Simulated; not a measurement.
# Phonon-limited resistivity of CoSn (P6/mmm), part 2 of 3

Question: is the lattice of CoSn (P6/mmm) stable, and if so, what are its coupling constant and resistivity?

DFT PBE, scalar-relativistic, plane waves, PAW; PAW set soft_1.

So far. Step 2 (Relaxing cell and atoms): The largest force is now zero by symmetry and the largest stress component 8.5e-4 GPa. Step 3 (Tight relaxation): The largest force is now zero by symmetry and the largest stress component 0.0039 GPa, small enough for phonons. The relaxed cell has a = 5.296, c = 4.231 Å (conventional setting).

## (4) Coupling and resistivity: q 2×2×2, k 4×4×4, scattering 8×8×8

The cheapest meshes give a first estimate and the cost of a run.

Input file input.yaml:

```yaml
crystal:
  lattice:
    - [5.296134903, 0.0, 0.0]
    - [-2.6480674515, 4.5865873679, 0.0]
    - [0.0, 0.0, 4.2312606118]
  atoms:
    - { symbol: Co, position: [0.0, 0.5, 0.0] }
    - { symbol: Co, position: [0.5, 0.5, 0.0] }
    - { symbol: Co, position: [0.5, 0.0, 0.0] }
    - { symbol: Sn, position: [0.6666666667, 0.3333333333, 0.5] }
    - { symbol: Sn, position: [0.3333333333, 0.6666666667, 0.5] }
    - { symbol: Sn, position: [0.0, 0.0, 0.0] }
kpoints:
  mp_grid: { grid: [4, 4, 4] }
hamiltonian:
  xc: pbe
  pseudopotentials: { kind: paw, paw: { folder: soft_1 } }
scf:
  occupations: { method: methfessel_paxton, width: 0.2 }
output:
  eigenvalues: true
phonons:
  method: dfpt
  qmesh: [2, 2, 2]
  temperatures: { t_max: 1000, t_step: 50 }
  qpath:
    path:
      - [[0.0, 0.0, 0.0], [0.5, 0.0, 0.0], [0.33333333, 0.33333333, 0.0], [0.0, 0.0, 0.0], [0.0, 0.0, 0.5], [0.5, 0.0, 0.5], [0.33333333, 0.33333333, 0.5], [0.0, 0.0, 0.5]]
      - [[0.5, 0.0, 0.5], [0.5, 0.0, 0.0]]
      - [[0.33333333, 0.33333333, 0.5], [0.33333333, 0.33333333, 0.0]]
    npoints: 10
  electrical_resistivity:
    mesh: [8, 8, 8]
    temperatures: [20.0, 50.0, 80.0, 100.0, 150.0, 200.0, 273.0, 300.0, 400.0, 500.0, 600.0, 800.0]
  superconductivity: { mesh: [8, 8, 8], eliashberg_equations: false }
  electron_occupations: "off"
```

Run with:

```console
$ dft run input.yaml --threads 4 --pin off --max-ram 20480MiB --backend cpu --events-out ev --progress --plain --runs-dir out
```

Numbers of over 12 decimals in the logs are rounded to 6 here.

What it wrote:

```text
[...]
Crystal: 6 atoms, lattice volume = 102.782 Å³
Basis set: ecut = 420 eV, 2025 PW (Γ), exchange–correlation on 72×72×60 points (8 copies of the dense FFT grid, shifted against one another)
Bands: 56, of which v1, the nominal top of the filled ones, is band 47 counted from 1 (46 counted from 0)
Symmetry: 24 space group operations
k-points: 12 of 64
[...]
SCF iter   1: F=—  HF=-33459.965619 eV  |F-HF|=—  |Δ(HF+E_count)|=         —  Δρ=2.47e-1  dr2=6.76e1  ethr=3.10e-3  ⟨swp⟩=7.1  Hψ=2531  notcnv=0
[...]
SCF iter  15: F=-33451.847374 eV  HF=-33451.847374 eV  |F-HF|=0.00e0  |Δ(HF+E_count)|=    0.00e0  S|Δr|=    0.00e0  Δρ=6.84e-8  dr2=3.48e-12  ethr=1.00e-12  ⟨swp⟩=12.8  Hψ=3735  notcnv=0
SCF 1 converged in 15 iterations: F = -33451.847374 eV  dr2 = 3.48e-12
[...]
phonons: the bands overlap, so this run is a metal and interpolates without the dipole-dipole term. If the crystal is really an insulator or semiconductor, its LO-TO splitting is missing
NSCF: frozen V_eff on 12 k-points
[...]
DFPT response loops at q = (0, 0, 0) (fractional): preconditioner auto → Kerker (q_TF=auto, 2.683 Å⁻¹) (partly filled bands, converged f_vac=0.023); β = 1.00, the filter's whole step (`scf.mixing.beta` (0.50) is not read by the response loops under this deck's `scf.mixing.preconditioner`; to damp them name `kerker` or `kerker_dos`, under which they read `scf.mixing.beta`, and type it under 1.00, their step now; both keys bind the ground state too); Broyden in place of MSR1
[...]
SCF iter   1: F=—  HF=-33459.965619 eV  |F-HF|=—  |Δ(HF+E_count)|=         —  Δρ=2.47e-1  dr2=6.76e1  ethr=3.10e-3  ⟨swp⟩=7.1  Hψ=2531  notcnv=0
[...]
SCF iter  15: F=-33451.847374 eV  HF=-33451.847374 eV  |F-HF|=7.28e-12  |Δ(HF+E_count)|=    0.00e0  S|Δr|=    0.00e0  Δρ=6.87e-8  dr2=3.52e-12  ethr=1.00e-12  ⟨swp⟩=3.2  Hψ=1865  notcnv=0
SCF 2 converged in 15 iterations: F = -33451.847374 eV  dr2 = 3.52e-12
[...]
SCF converged after 15 iterations
Stability not checked: this state was not tested for a lower state beside it, because cold or Methfessel-Paxton smearing, or corrected tetrahedra, fill the levels in a way that the test cannot read (fill_not_monotonic; see scf.lower_state_search)
Free energy (F): -33451.847374 eV
[...]
Internal energy: -33451.868093 eV  (E = F + TS)
E sigma→0 (E₀):  -33451.852554 eV
Entropy (-TS):   0.020719 eV (3.453 meV/atom)
Fermi energy:    14.777107 eV
[...]
--- Band table (eV; the first three rows and the last of 12) ---
  k-point 0: bands = [... 43 lower, 14.2543, 14.2716, 14.2716, 15.1984, 15.2558, 16.0156, 16.0156, 17.5556, ... 5 higher]
  k-point 1: bands = [... 43 lower, 14.2273, 14.2553, 14.2553, 15.1157, 15.1940, 15.1940, 15.1987, 16.8415, ... 5 higher]
  k-point 2: bands = [... 43 lower, 14.1583, 14.1866, 14.1866, 14.2974, 14.2974, 14.5474, 15.1990, 15.8627, ... 5 higher]
  k-point 11: bands = [... 43 lower, 14.0721, 14.0982, 14.1884, 14.2439, 14.5591, 15.5587, 16.8654, 17.2970, ... 5 higher]
--- Phonons (Γ-DFPT): 6 representative perturbations + reference (Σ response iterations 30) ---
  ASR residual: 4.105e-5 → 0.000e0 eV/Å²; symmetrization residual: 1.250e-6 eV/Å²
  ASR residual per site (eV/Å²): 3.73e-5 3.73e-5 4.10e-5 2.08e-5 2.08e-5 1.71e-5
  Γ frequencies (cm⁻¹): 0.00 0.00 0.00 78.29 103.24 105.83 105.83 154.04 154.04 158.91 158.91 176.56 177.27 177.27 238.63 238.63 242.10 252.57
--- Phonons (arbitrary-q DFPT): 4 irreducible q on the 2×2×2 mesh ---
  q = [0.0000, 0.0000, 0.0000] (star 1, of the zone-centre solve; hermiticity 1.91e-7, symmetrization 4.58e-10): -0.00 -0.00 0.00 78.29 103.24 105.83 105.83 154.04 154.04 158.91 158.91 176.56 177.27 177.27 238.63 238.63 242.10 252.57
  q = [0.0000, 0.0000, -0.5000] (star 1, 6 solved perturbations in 117 linear systems a pass and spin channel, the states on 30 of 64 k-point pairs; hermiticity 2.00e-7, symmetrization 5.44e-10): 72.35 72.35 89.83 100.00 100.00 100.27 100.93 135.44 135.44 172.11 172.11 200.41 208.15 209.22 209.22 226.80 226.80 284.59
[...]
sum rule: each row above includes the acoustic sum rule's correction from the zone centre's row sums; it moved no ω² by more than (0.44 cm⁻¹)²
  mesh force constants: q→R imaginary residual 1.43e-17; ASR residual 4.105e-5 → 0.000e0 eV/Å²; symmetrization residual 1.421e-14 eV/Å²
  interpolated dispersion: 93 rows × 18 modes
  density of states and harmonic sums: on the 14×14×16 q-mesh, interpolated from the force constants of a 2×2×2 supercell (no non-analytic term)
  largest difference from the sums on the solved wave vectors: F 8.21e-2 eV, S 1.14e-4 and C_V 3.22e-5 eV/K
  zero-point energy: 0.175019 eV/cell   skipped modes (ω ≤ 0): 3   left out of the sums: 5.31e-5 of the cell's modes: C_V's classical limit lies that fraction below 3 k_B per atom; for a crystal, a wire or a layer, F and S can be off by more, and a phonons.interpolated_qmesh denser along its periods is the remedy for the sampling
--- Electrical resistivity: potentials and phonons of a 2×2×2 supercell ---
  scattering by harmonic phonons alone, with no dipole-dipole term; scattering by other electrons, impurities, surfaces and spin disorder is left out, and so is spin–orbit coupling
  the resistivity is that of a variational response, whose dependence on the energy is improved iteratively
  at the Fermi level of each mesh (of a tensor a third of its trace):
           mesh   spin    states/(eV spin)  plasma energy (eV)         λ      λ_tr    ħω_log (meV)
          8×8×8                     1.2754              3.8418    0.1494    0.1603          17.104
          4×4×4                     1.4261              4.0355    0.1520    0.1668          16.721
  resistivity on the deck's mesh, µΩ·cm:
     T (K)       trace/3  mesh converged            xx            yy            zz    lowest order   relaxation time
     20.00     2.8876e-2              no     4.1603e-2     4.1603e-2     3.4204e-3       6.5552e-2         3.1570e-2
     50.00      1.6078e0              no      2.3089e0      2.3089e0     2.0566e-1        2.2860e0          1.5361e0
     80.00      5.5406e0              no      7.9653e0      7.9653e0     6.9118e-1        6.5952e0          5.1282e0
    100.00      8.5942e0              no      1.2362e1      1.2362e1      1.0584e0        9.7622e0          7.9147e0
    150.00      1.6254e1              no      2.3396e1      2.3396e1      1.9709e0        1.7683e1          1.4930e1
    200.00      2.3601e1              no      3.3979e1      3.3979e1      2.8468e0        2.5415e1          2.1679e1
    273.00      3.3985e1              no      4.8930e1      4.8930e1      4.0941e0        3.6645e1          3.1232e1
    300.00      3.7771e1              no      5.4380e1      5.4380e1      4.5521e0        4.0849e1          3.4718e1
    400.00      5.1633e1              no      7.4328e1      7.4328e1      6.2420e0        5.6884e1          4.7493e1
    500.00      6.5299e1              no      9.3989e1      9.3989e1      7.9205e0        7.3729e1          6.0107e1
    600.00      7.8862e1              no      1.1350e2      1.1350e2      9.5904e0        9.1430e1          7.2651e1
    800.00      1.0600e2              no      1.5254e2      1.5254e2      1.2927e1        1.2903e2          9.7856e1
  mean free path at 20 K (of a tensor a third of its trace): 24085 nm by what each carries, 17521 by the Fermi surface alone
  Hall coefficient in a weak field at 20 K (a third of the trace): -2.344e-10 m³/C (how far it moves between the two finest meshes is not known); by each state's relaxation time: -1.662e-10 m³/C; by a constant relaxation time: -1.069e-10 m³/C
[...]
the resistivity times a path that all electrons share, by the Fermi surface of the deck's mesh alone (a third of the trace): 4.662e-15 Ω·m²
  not converged in the mesh (λ; λ_tr; the resistivity at 20 K by 6.86 %; the resistivity at 50 K by 5.40 %; the resistivity at 80 K by 5.88 %; the resistivity at 100 K by 6.09 %; the resistivity at 150 K by 7.00 %; the resistivity at 200 K by 7.44 %; the resistivity at 273 K by 7.82 %; the resistivity at 300 K by 7.90 %; the resistivity at 400 K by 7.82 %; the resistivity at 500 K by 7.10 %; the resistivity at 600 K  [...]
  vibrations of 8 cells: unjudged by the run; compare a larger repeat
  the changes of the potential over all sites missed a rigid shift's by 0.00 % (the site terms' by 0.00 %)
  between the force constants' wavevectors the phonons are obtained by Fourier interpolation alone: phonons.electron_occupations is off
--- Superconductivity: potentials and phonons of a 2×2×2 supercell ---
  pairing by harmonic phonons, in the closed forms alone; spin fluctuations are left out, and so is spin–orbit coupling
           mesh         λ    ħω_log (meV)  μ* declared at (meV)
          8×8×8    0.1494          17.104               19.231
          4×4×4    0.1520          16.721               18.982
  λ by the species' shares of the modes' patterns: Co 0.0721, Sn 0.0773
  transition temperature on the deck's mesh (K), isotropic and anisotropic, restricted to the Fermi surface (FSR) and over the full bandwidth (FBW), and the last with the density of states resolved in a narrower window:
        μ*   McMillan   Allen–Dynes      iso. FSR      iso. FBW    aniso. FSR    aniso. FBW  narrow window
      0.08      0.000         0.000             -             -             -             -              -
      0.10      0.000         0.000             -             -             -             -              -
      0.12      0.000         0.000             -             -             -             -              -
      0.13      0.000         0.000             -             -             -             -              -
      0.14          -             -             -             -             -             -              -
      0.16          -             -             -             -             -             -              -
      0.20          -             -             -             -             -             -              -
  not judged without the Eliashberg equations: between neighbouring meshes, the two finest first, λ moves by 1.72 %
  vibrations of 8 cells: unjudged by the run; compare a larger repeat
[...]
```

Run time: 4.4 min. Hardware: 4 threads of Arm Neoverse V2, shared host; peak memory 1.3 GiB; 16 min of CPU time.

The column dr2 measures how far the density is from self-consistency, as an energy; F and HF (Harris–Foulkes) agree once it is small.

This step gave:

| Property | Result |
| --- | --- |
| zero point energy | 0.1750 eV/cell |
| share of imaginary modes in the plain interpolation between solved wavevectors | 0 |
| highest frequency, solved or plainly interpolated | 284.6 cm⁻¹ |
| Debye temperature (second moment) | 310 K |
| resistivity at 300 K | 37.77 μΩ cm, mean of the axes |
| coupling constant λ | 0.1494 |
| density of states at the Fermi level | 1.275 states/eV a spin and cell |
| log mean phonon energy ħω_log | 17.1 meV |
| transport coupling constant λ_tr | 0.1648, 0.1648, 0.1514 (xx, yy, zz) |
| Drude plasma energy | 1.82, 1.82, 6.136 eV (xx, yy, zz) |
| resistivity times mean free path | 66.4, 66.4, 7.06 × 10⁻¹⁶ Ω m² (xx, yy, zz) |
| second-moment phonon energy ħω₂ | 19.23 meV |

The Eliashberg function α²F has structure finer than the step of the table below, so its rows give means over 1 meV, whole bins alone (the curve runs from 0.138 to 35.1 meV). Peaks (meV: height): α²F 12.8: 0.135, 14.2: 0.157, 17.2: 0.107, 21.6: 0.119, 23.0: 0.141, 26.3: 0.0761, 30.5: 0.0847; α²F tr 12.8: 0.138, 14.2: 0.238, 17.0: 0.143, 21.6: 0.104, 23.0: 0.135, 26.1: 0.093, 30.5: 0.0754.

Table of Eliashberg function α²F by phonon energy; means over each step:

```tsv
phonon energy (meV)	α²F	α²F tr
2	7.9e-6	0
3	1.2e-4	4.7e-5
4	4.0e-4	2.0e-4
5	8.6e-4	4.9e-4
6	0.00190	0.00114
7	0.00412	0.00291
8	0.00637	0.00572
9	0.0159	0.0177
10	0.0220	0.0224
11	0.0172	0.0139
12	0.0496	0.0516
13	0.0947	0.1000
14	0.116	0.169
15	0.0698	0.109
16	0.0364	0.0420
17	0.0877	0.105
18	0.0786	0.0653
19	0.0672	0.0504
20	0.0488	0.0448
21	0.0421	0.0362
22	0.0828	0.0751
23	0.106	0.0917
24	0.0295	0.0236
25	0.0307	0.0305
26	0.0638	0.0777
27	0.0599	0.0642
28	0.0508	0.0498
29	0.0390	0.0324
30	0.0363	0.0334
31	0.0508	0.0547
32	0.0185	0.0232
33	0.0169	0.0232
34	0.0121	0.0193
```

By its own test the run is not converged in the mesh. λ = 0.149 and 37.8 μΩ cm at 300 K. The run's own test puts 8 % between its two finest meshes on the component of the resistivity at 300 K that moves most, so it is not converged.

## (5) Electron–phonon run: q 3×3×2, k 6×6×6, scattering 8×8×8

The next rung changes the q mesh, which sets the reach of the force constants and couplings; the k mesh of the density and its response; the phonon self-energy between the q points, now taken in.

input.yaml, as its differences from that of step 4:

```diff
@@ -13,3 +13,3 @@
 kpoints:
-  mp_grid: { grid: [4, 4, 4] }
+  mp_grid: { grid: [6, 6, 6] }
 hamiltonian:
@@ -23,3 +23,3 @@
   method: dfpt
-  qmesh: [2, 2, 2]
+  qmesh: [3, 3, 2]
   temperatures: { t_max: 1000, t_step: 50 }
@@ -34,3 +34,2 @@
     temperatures: [20.0, 50.0, 80.0, 100.0, 150.0, 200.0, 273.0, 300.0, 400.0, 500.0, 600.0, 800.0]
-  superconductivity: { mesh: [8, 8, 8], eliashberg_equations: false }
-  electron_occupations: "off"
+  superconductivity: { mesh: [8, 8, 8] }
```

What it wrote:

```text
[...]
Crystal: 6 atoms, lattice volume = 102.782 Å³
Basis set: ecut = 420 eV, 2025 PW (Γ), exchange–correlation on 72×72×60 points (8 copies of the dense FFT grid, shifted against one another)
Bands: 56, of which v1, the nominal top of the filled ones, is band 47 counted from 1 (46 counted from 0)
Symmetry: 24 space group operations
k-points: 28 of 216
[...]
not converged in the mesh (λ): between neighbouring meshes, the two finest first, λ moves by 2.74 % and the anisotropic transition temperature over the full bandwidth at μ* = 0.13 by nothing (neither mesh has one); converged means that the two finest part by at most 2.00 % and 5.00 %
  vibrations of 18 cells: unjudged by the run; compare a larger repeat
[...]
[key lines of the parts left out:]
SCF converged after 16 iterations
Free energy (F): -33451.822781 eV
Fermi energy:    14.642786 eV
```

Run time: 19 min. Hardware: 4 threads; peak memory 3.6 GiB.

Numbers from this step:

* zero point energy: 0.1721 eV/cell
* highest frequency, solved or plainly interpolated: 281.8 cm⁻¹
* Debye temperature (second moment): 306 K
* resistivity at 300 K: 37.64 μΩ cm, mean of the axes
* coupling constant λ: 0.1571
* density of states at the Fermi level: 1.296 states/eV a spin and cell
* log mean phonon energy ħω_log: 16.26 meV
* transport coupling constant λ_tr: 0.1738, 0.1738, 0.1627 (xx, yy, zz)
* Drude plasma energy: 1.847, 1.847, 6.268 eV (xx, yy, zz)
* resistivity times mean free path: 64.5, 64.5, 6.761 × 10⁻¹⁶ Ω m² (xx, yy, zz)
* second-moment phonon energy ħω₂: 18.52 meV

The run reports squared frequencies that differ by up to 28 % between the solve mesh and the fine mesh. Some states were left unconverged by the eigensolver. By its own test the run is not converged in the mesh. λ = 0.157 and 37.6 μΩ cm at 300 K, against 0.149 and 37.8 in the run with q 2×2×2, k 4×4×4, scattering 8×8×8 (+5.2 % and -0.3 %). N(E_F) moves by +1.6 % and the coupling-weighted phonon energy by -3.7 %; λ goes as N/ω², which would give +9.6 % if the matrix elements stayed.

(Part 2 of 3 ends here.)

[Logs are printed without paths, hosts, clocks, repeated set-up lines and the standing remarks that a program may print on its own settings, such as how far it seeks lower states.]

[Hosts, paths, dates, database ids (printed as entryN), source tags and the programs' standing remarks are cut or masked in the printed files.]
